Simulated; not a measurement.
# Stack of 1T-CdCl2 under alpha-Ga2Se3 ferroelectric layer, upper layer turned by 180° in a perpendicular field, part 2 of 2

Aim: how the stack of 1T-CdCl2 under alpha-Ga2Se3 ferroelectric layer, upper layer turned by 180° screens a field along its normal, and what the field does to its bands. A positive field points along +c.

Plane-wave DFT, PBE-D3(BJ), built-in PAW.

So far. Step 2 (Relaxing the slab): The lattice constant a goes from 3.875 to 3.802 Å.

## (3) Atoms held, field 0, start network

A sawtooth potential applies the field, turning back in the middle of the vacuum. With the dipole correction the typed value is the field outside the slab. The induced dipole is small, so the SCF threshold is tight.

The cell differs from the one that the last finished run ended in (c 53.959 → 31.006 Å).

Input file input.yaml:

```yaml
crystal:
  lattice:
    - [3.8023716071, 0.0, 0.0]
    - [-1.9011858035, 3.2929504064, 0.0]
    - [0.0, 0.0, 31.0056033639]
  atoms:
    - { symbol: Cl, position: [0.6666666667, 0.3333333333, 0.2902701133] }
    - { symbol: Cd, position: [0.0, 0.0, 0.3379681366] }
    - { symbol: Cl, position: [0.3333333333, 0.6666666667, 0.385546415] }
    - { symbol: Se, position: [0.3333333333, 0.6666666667, 0.5056487742] }
    - { symbol: Ga, position: [0.0, 0.0, 0.5426618629] }
    - { symbol: Se, position: [0.0, 0.0, 0.6181969145] }
    - { symbol: Ga, position: [0.6666666667, 0.3333333333, 0.6694040735] }
    - { symbol: Se, position: [0.3333333333, 0.6666666667, 0.7097298867] }
kpoints:
  mp_grid: { grid: [12, 12, 1] }
  band_path:
    path: [[0, 0, 0], [0.5, 0, 0], [0.33333333, 0.33333333, 0], [0, 0, 0]]
    npoints: 16
hamiltonian:
  xc: pbe
  dispersion: d3bj
scf:
  occupations: { method: fermi_dirac, width: 0.02585 }
  convergence: { dr2_threshold: 1.0e-10 }
efield:
  axis: 3
  dipole_correction: true
  ramp_position: 0.97
  ramp_width: 0.06
  amplitude: 0
output:
  dos: { projected: true, e_range: [-6, 5] }
  write_potential: true
  write_density: true
  volumetric_format: npy
  elf: true
```

Launch:

```bash
$ dft run input.yaml --threads 4 --pin off --max-ram 6144MiB --backend cpu --events-out ev --progress --plain --runs-dir out
```

Numbers of over 12 decimals in the logs are rounded to 6 here.

The program printed:

```text
[...]
Crystal: 8 atoms, lattice volume = 388.222 Å³
Basis set: ecut = 420 eV, 7615 PW (Γ)
Bands: 65, of which v1, the nominal top of the filled ones, is band 54 counted from 1 (53 counted from 0)
Symmetry: 6 space group operations
[...]
k-points: 19 of 144 (time reversal used)
[...]
SCF iter   1: F=—  HF=-34394.513829 eV  |F-HF|=—  |Δ(HF+E_count)|=         —  Δρ=1.26e-3  dr2=1.10e-1  ethr=1.77e-3  p=0.014 e·Å  D=6.62e-3 V/Å  ΔV_dip=-0.21 eV  dr2_dipole=6.56e-2  V_vac-E_F(+/−)=5.29/5.50 eV  ⟨swp⟩=8.9  Hψ=5495  notcnv=0  defer=10
efield: sawtooth ramp at fractional position 0.9700 (set: `efield.ramp_position`, or a place that a band, a saddle search or an elastic batch's reference lends), width 0.0600; the density the first Hamiltonian is built on has a dipole p = 0.014 e·Å; the dipole correction subtracts the counter field D = 6.62e-3 V/Å, which shifts the + side's vacuum level by -0.21 eV against the − side's; the planar-averaged density in the ramp window peaks in size at 1.1e-5 e/Å³
[...]
SCF iter   2: F=—  HF=-34394.520900 eV  |F-HF|=—  |Δ(HF+E_count)|=   7.07e-3  Δρ=2.25e-3  dr2=2.53e-1  ethr=1.02e-4  p=-0.106 e·Å  D=-4.95e-2 V/Å  ΔV_dip=1.53 eV  dr2_dipole=6.77e-2  V_vac-E_F(+/−)=5.89/4.35 eV  ⟨swp⟩=3.3  Hψ=1893  notcnv=0  defer=105
[...]
SCF iter  12: F=-34394.493549 eV  HF=-34394.493549 eV  |F-HF|=2.84e-10  |Δ(HF+E_count)|=  1.16e-10  Δρ=7.42e-8  dr2=3.81e-11  ethr=1.00e-12  p=-0.079 e·Å  D=-3.70e-2 V/Å  ΔV_dip=1.15 eV  dr2_dipole=4.97e-14  V_vac-E_F(+/−)=5.59/4.45 eV  ⟨swp⟩=16.8  Hψ=4704  notcnv=0
SCF 1 converged in 12 iterations: F = -34394.493549 eV  dr2 = 3.81e-11
[...]
NSCF: frozen V_eff on 49 k-points
efield: sawtooth ramp at fractional position 0.9700 (kept from the solve that this one continues, or follows in the run), width 0.0600; the density the first Hamiltonian is built on has a dipole p = -0.079 e·Å; the dipole correction subtracts the counter field D = -3.70e-2 V/Å, which shifts the + side's vacuum level by +1.15 eV against the − side's; the planar-averaged density in the ramp window peaks in size at 1.1e-5 e/Å³
WARN: The output density's exchange-correlation potential varies sharply where the density is thin. Do not read a vacuum level from v_tot or v_xc, or from such a field of the output density. On a cell that repeats whose density bears no net charge and no dipole along the vacuum's axis use v_es (v_loc + v_h of the components); under efield.dipole_correction with no amplitude use v_es + v_field, which holds any externa [...]
SCF converged after 12 iterations
Free energy (F): -34394.493549 eV
[...]
Internal energy: -34394.493549 eV  (E = F + TS)
E sigma→0 (E₀):  -34394.493549 eV
Fermi energy:    1.309467 eV
Dipole field:    D = -0.037036 V/Å  (p = -0.079460 e·Å, saw-weighted, corrected)
Work function:   Φ+ = 5.5937 eV   Φ− = 4.4453 eV
Levels:          The Fermi level and band energies are counted from a zero that moves with the ramp; work functions are not
[...]
--- Band table (eV; the first three rows and the last of 19) ---
  k-point 0: bands = [... 50 lower, 0.5330, 0.5330, 0.6676, 0.6676, 1.6895, 2.0774, 2.8936, 4.1130, ... 7 higher]
  k-point 1: bands = [... 50 lower, -0.0870, 0.2266, 0.4594, 0.8283, 1.9570, 2.4445, 3.3005, 4.3590, ... 7 higher]
  k-point 2: bands = [... 50 lower, -0.4246, -0.2025, -0.0156, 0.8778, 2.4018, 2.8963, 3.6030, 4.6450, ... 7 higher]
  k-point 18: bands = [... 50 lower, -1.9325, -1.5178, -1.1401, 0.3696, 2.8563, 3.1133, 3.4217, 4.9988, ... 7 higher]
```

The job ended after 38 s (4 threads of Intel Xeon at 2.70GHz, shared host; peak memory 1.4 GiB; 2.4 min of CPU time).

The column dr2 measures how far the density is from self-consistency, as an energy; F and HF (Harris–Foulkes) agree once it is small.

This step gave:

| Property | Result |
| --- | --- |
| dipole along the normal | -0.07946 e·Å |
| gap along the path | 0.8102 eV |
| smallest direct gap along the path | 1.018 eV |
| step between the vacuum levels | 1.148 eV |
| ionisation energy, upper face | 6.024 eV |
| electron affinity, upper face | 5.214 eV |
| ionisation energy, lower face | 4.875 eV |
| gap, the smaller of path and mesh | 0.8102 eV |

Running mean over a fixed 2.7 Å (it still follows the layers) of the planar mean; the ramp of the sawtooth is left out. The electron's electrostatic potential energy less the Fermi level by z:

z (Å), electron's electrostatic potential energy less the Fermi level (eV) and a bar from the least value:
```
        4       4.45 ###########################
        5       4.44 ###########################
        6       4.43 ###########################
        7       3.96 ##########################
        8       0.62 #################
        9      -2.90 #######
       10      -5.52 
       11      -5.52 
       12      -2.78 #######
       13       0.63 #################
       14       2.35 #####################
       15      -0.82 #############
       16      -4.06 ####
       17      -3.21 ######
       18      -1.52 ###########
       19      -1.22 ############
       20      -3.22 ######
       21      -3.74 #####
       22      -1.92 ##########
       23       1.82 ####################
       24       4.77 ############################
       25       5.55 ##############################
       26       5.59 ##############################
       27       5.59 ##############################
```

The density of states has structure finer than the step of the table below, so its rows give means over 0.25 eV, whole bins alone (the curve runs from -6 to 2.38 eV). Peaks (eV: height): -4.870: 13.9, -4.570: 12.4, -4.020: 13.2, -3.770: 17.6, -1.510: 14.0, -0.980: 10.3, 1.580: 10.6.

Table of density of states by energy, zero at the Fermi level of the run, which the smearing sets inside the gap; means over each step:

```csv
energy (eV),density of states (states/eV a cell)
-5.75,3.09
-5.50,2.39
-5.25,2.96
-5.00,5.49
-4.75,6.36
-4.50,8.44
-4.25,5.67
-4.00,8.10
-3.75,11.7
-3.50,4.55
-3.25,3.03
-3.00,3.89
-2.75,4.40
-2.50,3.93
-2.25,3.18
-2.00,2.64
-1.75,2.74
-1.50,4.75
-1.25,1.47
-1.00,4.85
-0.75,3.58
-0.50,1.34
-0.25,0
0.00,0
0.25,2.3e-4
0.50,0.140
0.75,0.565
1.00,1.65
1.25,3.20
1.50,7.32
1.75,5.80
2.00,2.64
2.25,2.38
```

Projected DOS per atom over height of the atomic layer and energy from the Fermi level. Layers: Cl Cd Cl Se Ga Se Ga Se from below.

Ten even steps from '0' (0.00 states/eV) to '9' (3.18 states/eV), each cell a mean:
```
00012111
03012111
15112121
00000010
00000000
00000000
00000000
00000201
00000605
00000203
00010306
00010202
00030212
00051212
00051111
50531101
91931211
40432211
60621211
60600000
20300000
30300000
```
Columns: height of the atomic layer (Å) from 9 to 22.0 (not evenly spaced); rows upwards: energy from the Fermi level (eV) from -5.96 to 2.32.

The electronic bands at the labelled points (eV, zero at the Fermi level of the run, which the smearing sets inside the gap):

```csv
point,band 51,band 52,band 53,band 54,band 55,band 56,band 57,band 58
Γ,-0.78,-0.78,-0.64,-0.64,0.38,0.77,1.58,2.80
halfway,-2.13,-1.92,-1.47,-0.50,1.36,1.49,2.06,3.10
M,-2.70,-2.54,-1.47,-0.72,0.75,1.09,1.34,2.41
halfway,-2.96,-2.80,-1.89,-0.99,1.44,1.56,1.86,3.22
K,-3.24,-2.83,-2.45,-0.94,1.55,1.80,2.11,3.69
halfway,-2.89,-1.70,-1.37,-1.08,1.61,1.83,2.52,3.50
Γ,-0.78,-0.78,-0.64,-0.64,0.38,0.77,1.58,2.80
```

ELF in the ca plane at fractional y = 1.000, with atoms of Cd and Ga and Se within 0.2 Å of it. It is the smooth field of the valence electrons, not physical close to the nuclei.

Ten even steps from '0' (0.00) to '9' (0.87), each cell a mean:
```
00013687420000000001221002487536851000000000
01112454211100000012332222478889841111111000
34421121124431000235554322357898632345543210
67763101267763001467776531123554323477776531
78885201478875101578777520000011123578887642
78875101478874101577777531001222223578887631
56642111146652000356666432235787422466665320
12211233112210000123443222467899741123332100
00013566310000000001222112478768851000000000
00014798520000000000121111487315851000000000
```
Columns run along c (16.0 Å, from fractional 0.27 to 0.78 of the cell), rows up along a (3.8 Å). Atoms in or near the plane, at fractional coordinates: Cd at (0.34, 0.00), Ga at (0.54, 0.00), Se at (0.62, 0.00).

Electrostatic potential energy in the ca plane at fractional y = 1.000, with atoms of Cd and Ga and Se within 0.2 Å of it. With pseudopotentials it is smooth inside the atoms' cores, unlike the true potential.

Ten even steps from '0' (-23 eV) to '9' (6 eV), each cell a mean:
```
99999999999999999999861000058999999998730000
99999999999999999999874000378999999999862003
99999999999999999999887545788999999998876567
99999999999999999998888888888899999988777888
99999999999999999998888888888899999987677889
99999999999999999998888888888899999987777889
99999999999999999999888777888999999998877778
99999999999999999999886312578999999998875335
99999999999999999999862000168999999999850001
99999999999999999999850000058999999998730000
```
Columns run along c (16.0 Å, from fractional 0.06 to 0.57 of the cell; values clipped at the 3rd and 97th percentile), rows up along a (3.8 Å). Atoms in or near the plane, at fractional coordinates: Cd at (0.34, 0.00), Ga at (0.54, 0.00).

Valence density in the ca plane at fractional y = 1.000, with atoms of Cd and Ga and Se within 0.2 Å of it. It is the smooth field of the valence electrons, not physical close to the nuclei.

Ten steps, logarithmic in the rise over the least value, from '0' (0 e/Å³) to '9' (35 e/Å³), each cell a mean:
```
00013787510000000000014884223786210000000000
00002454210000000000012332112343210000000000
00001111100000000000011110001111100000000000
00110000011100000000111000000000001111100000
01110000011100000001111000000000001111110000
01110000011100000001111000000000001111110000
00000000000000000000111100000111000111100000
00001233100000000000011111111222100000000000
00013576410000000000013553113564210000000000
00014798520000000000015995224897310000000000
```
Columns run along c (16.0 Å, from fractional 0.27 to 0.78 of the cell), rows up along a (3.8 Å). Atoms in or near the plane, at fractional coordinates: Cd at (0.34, 0.00), Ga at (0.54, 0.00), Se at (0.62, 0.00).

The gap is 0.81 eV, with the valence edge 6.02 eV and the conduction edge 5.21 eV under the upper vacuum level.

## (4) Single point, field 0.1 V/Å

input.yaml: that of step 3 with these lines changed.

```diff
@@ -28,7 +28,6 @@
   dipole_correction: true
-  ramp_position: 0.97
-  ramp_width: 0.06
-  amplitude: 0
+  ramp_position: 0.9645
+  ramp_width: 0.0768
+  amplitude: 0.1
 output:
-  dos: { projected: true, e_range: [-6, 5] }
   write_potential: true
@@ -36,2 +35 @@
   volumetric_format: npy
-  elf: true
```

The program printed:

```text
[...]
Crystal: 8 atoms, lattice volume = 388.222 Å³
Basis set: ecut = 420 eV, 7615 PW (Γ)
Bands: 65, of which v1, the nominal top of the filled ones, is band 54 counted from 1 (53 counted from 0)
Symmetry: 6 space group operations
[...]
k-points: 19 of 144 (time reversal used)
[...]
k-point 0: bands = [... 50 lower, 0.6432, 0.6432, 0.7725, 0.7725, 1.6265, 2.1017, 3.0034, 3.9885, ... 7 higher]
  k-point 1: bands = [... 50 lower, 0.0259, 0.3350, 0.5658, 0.9349, 1.8566, 2.5062, 3.4078, 4.2332, ... 7 higher]
  k-point 2: bands = [... 50 lower, -0.3274, -0.0944, 0.0966, 0.9843, 2.2897, 2.9746, 3.7024, 4.6935, ... 7 higher]
  k-point 18: bands = [... 50 lower, -1.8266, -1.4451, -1.0346, 0.4819, 2.9557, 3.0036, 3.4959, 5.0810, ... 7 higher]
[key lines of the parts left out:]
SCF converged after 16 iterations
Free energy (F): -34394.489875 eV
Fermi energy:    1.331199 eV
Dipole field:    D = 0.002805 V/Å  (p = 0.006019 e·Å, saw-weighted, corrected)
```

Run time: 42 s. Hardware: 4 threads; peak memory 1.3 GiB; 2.7 min of CPU time.

The dipole is 0.00602 e·Å, 0.0855 e·Å from its value without field, and the gap 0.641 eV.

## (5) Single point, field -0.1 V/Å

input.yaml: that of step 4 with these lines changed.

```diff
@@ -30,3 +30,3 @@
   ramp_width: 0.0768
-  amplitude: 0.1
+  amplitude: -0.1
 output:
```

The program printed:

```text
[...]
Crystal: 8 atoms, lattice volume = 388.222 Å³
Basis set: ecut = 420 eV, 7615 PW (Γ)
Bands: 65, of which v1, the nominal top of the filled ones, is band 54 counted from 1 (53 counted from 0)
Symmetry: 6 space group operations
[...]
k-points: 19 of 144 (time reversal used)
[...]
k-point 0: bands = [... 50 lower, 0.4138, 0.4138, 0.5551, 0.5551, 1.6965, 2.0938, 2.7760, 4.2295, ... 7 higher]
  k-point 1: bands = [... 50 lower, -0.2083, 0.1097, 0.3450, 0.7137, 2.0282, 2.3965, 3.1852, 4.4752, ... 7 higher]
  k-point 2: bands = [... 50 lower, -0.5294, -0.3189, -0.1361, 0.7631, 2.4963, 2.8196, 3.4962, 4.5583, ... 7 higher]
  k-point 18: bands = [... 50 lower, -2.0466, -1.5953, -1.2538, 0.2491, 2.7486, 3.1896, 3.3666, 4.9073, ... 7 higher]
[key lines of the parts left out:]
SCF converged after 15 iterations
Free energy (F): -34394.505763 eV
Fermi energy:    1.255604 eV
Dipole field:    D = -0.076817 V/Å  (p = -0.164808 e·Å, saw-weighted, corrected)
```

Elapsed: 43 s, on 4 threads; peak memory 1.3 GiB.

The dipole is -0.165 e·Å, -0.0853 e·Å from its value without field, and the gap 0.932 eV.

## (6) Response, atoms held

This step: plane-wave DFT, PBE-D3(BJ), built-in PAW; response to a field along the normal, atoms held.

The dipoles give the slope, and the difference of two potentials shows where the field is screened.

Numbers from this step:

- equivalent conductor thickness p/(ε₀AE): 12.34 Å
- distance between the outer atoms: 13.01 Å

Dipole of the cell against applied field:

```csv
applied field (V/Å),dipole of the cell (e·Å)
-0.1000,-0.165
0.0000,-0.0795
0.1000,0.00602
```

Local field over the applied field, running mean. From the potentials at -0.1 and 0.1 V/Å; running mean over 2.8 Å. The local field over applied field by z:

```csv
z (Å),local field over applied field
4.5,1.000
5.0,0.998
5.5,0.994
6.0,0.981
6.5,0.944
7.0,0.861
7.5,0.732
8.0,0.585
8.5,0.442
9.0,0.323
9.5,0.239
10.0,0.196
10.5,0.184
11.0,0.195
11.5,0.235
12.0,0.312
12.5,0.411
13.0,0.505
13.5,0.555
14.0,0.540
14.5,0.459
15.0,0.332
15.5,0.206
16.0,0.127
16.5,0.0945
17.0,0.0856
17.5,0.0872
18.0,0.0828
18.5,0.0656
19.0,0.0543
19.5,0.0525
20.0,0.0463
20.5,0.0457
21.0,0.0665
21.5,0.104
22.0,0.176
22.5,0.302
23.0,0.462
23.5,0.626
24.0,0.778
24.5,0.893
25.0,0.957
25.5,0.984
26.0,0.995
26.5,0.998
```

The induced electron density oscillates, so the rows of the table below give means over windows of 1 Å about each position, cut where the curve ends. Its maxima inside the range that stand out by 2 % of the span (Å: e/Å³ per V/Å): 8.2: 0.00355, 11.1: 8.5e-4, 14.6: 0.00336, 17.8: 9.7e-4, 19.1: 8.8e-4, 21.0: 0.00104. Its minima: 9.9: -8.4e-4, 12.8: -0.00333, 16.9: -0.00148, 18.5: 9.3e-5, 20.0: -0.00160, 23.0: -0.00355.

Electrons, planar mean, per unit field. Table of induced electron density by z; means over each step:

```csv
z (Å),induced electron density (e/Å³ per V/Å)
5,5.6e-6
6,7.5e-5
7,7.4e-4
8,0.00289
9,0.00100
10,-5.2e-4
11,5.6e-4
12,-0.00103
13,-0.00244
14,0.00134
15,0.00241
16,3.6e-4
17,-8.0e-4
18,6.1e-4
19,4.7e-4
20,-8.7e-4
21,6.4e-4
22,-9.1e-4
23,-0.00302
24,-0.00130
25,-2.0e-4
26,-2.2e-5
```

The smaller of the gaps on the path and on the k-mesh, counted as 0 under 0.03 eV. Gap against applied field:

```csv
applied field (V/Å),gap (eV)
-0.1000,0.932
0.0000,0.810
0.1000,0.641
```

By hand: between -0.1 and 0.1 V/Å the dipole changes by 0.1708 e·Å, a slope of 0.8541 e·Å²/V. A perfect conductor of thickness t has p = ε₀AEt, so t = 180.95 × 0.8541 / 12.521 = 12.34 Å (e/ε₀ = 180.95 V·Å, A in Å²).

The induced dipole is that of a conductor 12.34 Å thick.

## (7) Outcome

```json
{
 "gap without field": "0.810 eV",
 "ionisation energy, upper face": "6.02 eV",
 "electron affinity, upper face": "5.21 eV",
 "step between the vacuum levels": "1.15 eV",
 "equivalent conductor thickness, atoms held": "12.3 Å"
}
```

What this shows: The induced dipole equals that of a perfect conductor 12.34 Å thick, while the outer atoms lie 13.01 Å apart; an out-of-plane ε follows only once a thickness t is chosen, by 1 − 1/ε = 12.34 Å / t. The two faces differ: the vacuum level above lies 1.15 eV higher than the one below. The gap goes from 0.81 eV to 0.93 eV at -0.1 V/Å. With the field reversed the gap is 0.64 eV at 0.1 V/Å. Semilocal functionals give gaps that are too small, and excitons are not included. Spin-orbit coupling is left out, which matters for the bands of elements this heavy.

[Logs are printed without paths, hosts, clocks, repeated set-up lines and the standing remarks that a program may print on its own settings, such as how far it seeks lower states.]

[Hosts, paths, dates, database ids (printed as entryN), source tags and the programs' standing remarks are cut or masked in the printed files.]

[Maps of the electrostatic potential energy from the program leave out the sawtooth potential of an applied field or a dipole correction, so their vacuum need not be flat; planar profiles and work functions include it.]

[The density of states shown here was stored with 400 of the rows of the run's finer table, so its peaks can read low, often by over a quarter, or be missed, and its means over a window can be off by a tenth or more.]
